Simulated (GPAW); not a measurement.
```
Ballistic transport through C2 in line between two Ti chains, from relaxation to
1.0
     9.00000    0.00000    0.00000
     0.00000    9.00000    0.00000
     0.00000    0.00000   39.13820
Ti C
16 2
Direct
  0.50000 0.50000 0.02938
  0.50000 0.50000 0.08815
  0.50000 0.50000 0.14692
  0.50000 0.50000 0.20568
  0.50000 0.50000 0.26445
  0.50000 0.50000 0.32321
  0.50000 0.50000 0.38198
  0.50000 0.50000 0.43293
  0.50000 0.50000 0.56707
  0.50000 0.50000 0.61802
  0.50000 0.50000 0.67679
  0.50000 0.50000 0.73555
  0.50000 0.50000 0.79432
  0.50000 0.50000 0.85308
  0.50000 0.50000 0.91185
  0.50000 0.50000 0.97062
  0.50000 0.50000 0.48384
  0.50000 0.50000 0.51616
# method: GPAW LCAO, PAW setups; Landauer transmission from Green's functions with principal layers (ASE), zero bias (and 2 further levels or steps)
# program: GPAW 26.7.0
# settings of one run: DZP basis, PBE, grid spacing 0.2 Å, smearing width 0.1 eV, energies (-2, 2, 0.025) eV, broadening 0.0001 eV, 1×1×2 SCF mesh, 10 k-points along the leads, period 11.5 Å, temperature 300 K, bias (0.1, 0.2, 0.5, 1, 1.5, 2) V
# cost: 7 runs, 45 min in all on 1 thread of Arm Neoverse V1, shared host (the runs of this entry)
# notes: The leads kept an estimated spacing and the cell its length, so the junction may be under some tension or compression. The geometry comes from the orbital basis, which tends to overbind, and kept the symmetry of the start, so a structure of lower symmetry may lie lower. The run had no spin polarisation, so a magnetic state, which chains and small molecules with open shells often have, wasn’t tested. The currents use the zero-bias T(E) throughout, which holds only while the bias is small against the distance to the nearest feature.
# conductance: 0.235 G₀
# transmission at the Fermi level, mean of the spins: 0.236
```

[Logs are printed without paths, hosts, clocks, repeated set-up lines and the standing remarks that a program may print on its own settings, such as how far it seeks lower states.]

[Hosts, paths, dates, database ids (printed as entryN), source tags and the programs' standing remarks are cut or masked in the printed files.]
